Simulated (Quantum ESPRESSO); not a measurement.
# Energy and gap at +3 % biaxial strain: puckered SnS, 1 layer

**Set-up.** Quantum ESPRESSO 7.5 driven by ASE, PBE, GBRV ultrasoft, ESM (bc1); atomic heights clamped; cell area 17.631 Å² at zero strain.

```
strain (%)  energy (meV a cell)  gap on the mesh (eV)
        −3                85.68                 1.316
      −1.5                20.48                 1.430
         0                 0.00                 1.506
      +1.5                17.90                 1.575
```

To predict: What are energy and gap at +3 %, and how stiff is the sheet?

**Fit.** About zero, E'' = (20.48 + 17.90 − 2 × 0.00)/1.5² = 17.06 meV per %² and E' = (17.90 − 20.48)/3 = −0.86 meV per %. With E = A K ε², where K = (C11 + C22)/2 + C12 (C11 + C12 for a hexagonal sheet), K = 17.06 × 10/(2 × 17.631) × 16.02 = 77 N/m. The parabola gives E(+3 %) = 0.00 + 3 × (−0.86) + 4.5 × 17.06 = 74.2 meV. Continuing the last slope, the gap is 2 × 1.575 − 1.506 = 1.644 eV.

**The withheld run.** E = 68.4 meV and the gap 1.637 eV. The parabola misses by +5.8 meV, too high, since bonds soften under tension. The gap's line misses by +0.007 eV.

Caveats: Clamped heights stiffen sheets with several planes. Semilocal gap, no spin-orbit coupling.

Run time: 12 min on 2 MPI ranks of Intel Xeon 6975P-C (Granite Rapids), shared host (Quantum ESPRESSO, whole script of 5 runs, PBE, SnS, k-mesh 10×10×1, cutoff 40 Ry).

[Logs are printed without paths, hosts, clocks, repeated set-up lines and the standing remarks that a program may print on its own settings, such as how far it seeks lower states.]
